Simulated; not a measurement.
Entries from a set of simulations; values are calculated unless marked as measured.

## Sr2C (model cell, started as antifluorite): phonons and vibrational spectra

Symmetry: Fm-3m, No. 225, cubic system. The conventional cell has a = 6.617 Å, b = 6.617 Å, c = 6.617 Å, α = 90.00°, β = 90.00°, γ = 90.00°. Nearest to C lie 8 Sr at 2.87 Å. Nearest to Sr lie 4 C at 2.87 Å. Farther neighbours are not listed.

```
C Sr
1.0
     0.00000    3.30868    3.30868
     3.30868    0.00000    3.30868
     3.30868    3.30868    0.00000
C Sr
1 2
Direct
  0.00000 0.00000 0.00000
  0.25000 0.25000 0.25000
  0.75000 0.75000 0.75000
```

```yaml
method: DFT PBEsol, scalar-relativistic, plane waves, PAW
program: unnamed code
settings_of_one_run: cutoff 420 eV, 12×12×12 k-mesh, 4×4×4 q-mesh, Methfessel-Paxton occupations, smearing width 0.2 eV
cost: 2 runs, 6.3 min in all on 4 threads of Arm Neoverse V2, shared host (the runs of this entry)
notes: The structure was built from a prototype and need not be the compound’s stable phase. The program’s warnings: phonon interpolation lacks quadrupole term and vibrations at or below zero. With no gap, or one that is small against the smearing, the frequencies hang on the k mesh and the smearing, most of all near Kohn anomalies. The starting cell was built on a prototype and not taken from a measurement, so the phase need not exist. These are harmonic frequencies at zero temperature: anharmonic shifts, linewidths and thermal expansion are left out.
space_group_within_0p01_a: Fm-3m
volume_per_atom: 24.1 Å³
electronic_character: no gap on this mesh
highest_optical_mode_at_the_zone_centre_no_lo_to_term: 203 cm⁻¹
lowest_optical_zone_centre_mode: 128 cm⁻¹
lowest_mode_on_the_q_mesh_acoustic_modes_at_gamma_apart: -39.5 cm⁻¹
highest_frequency_on_the_path_or_at_a_solved_wavevector: 331 cm⁻¹
imaginary_modes_on_the_4x4x4_q_mesh: yes
```

Modes are clearly imaginary (beyond 10i cm⁻¹) at 2 of the 8 irreducible wavevectors, most at q = (0, -0.5, -0.5) (39.5i cm⁻¹), so this structure is not a minimum of the energy. The optical modes at Γ span 128 to 203 cm⁻¹.

[Logs are printed without paths, hosts, clocks, repeated set-up lines and the standing remarks that a program may print on its own settings, such as how far it seeks lower states.]

[Hosts, paths, dates, database ids (printed as entryN), source tags and the programs' standing remarks are cut or masked in the printed files.]
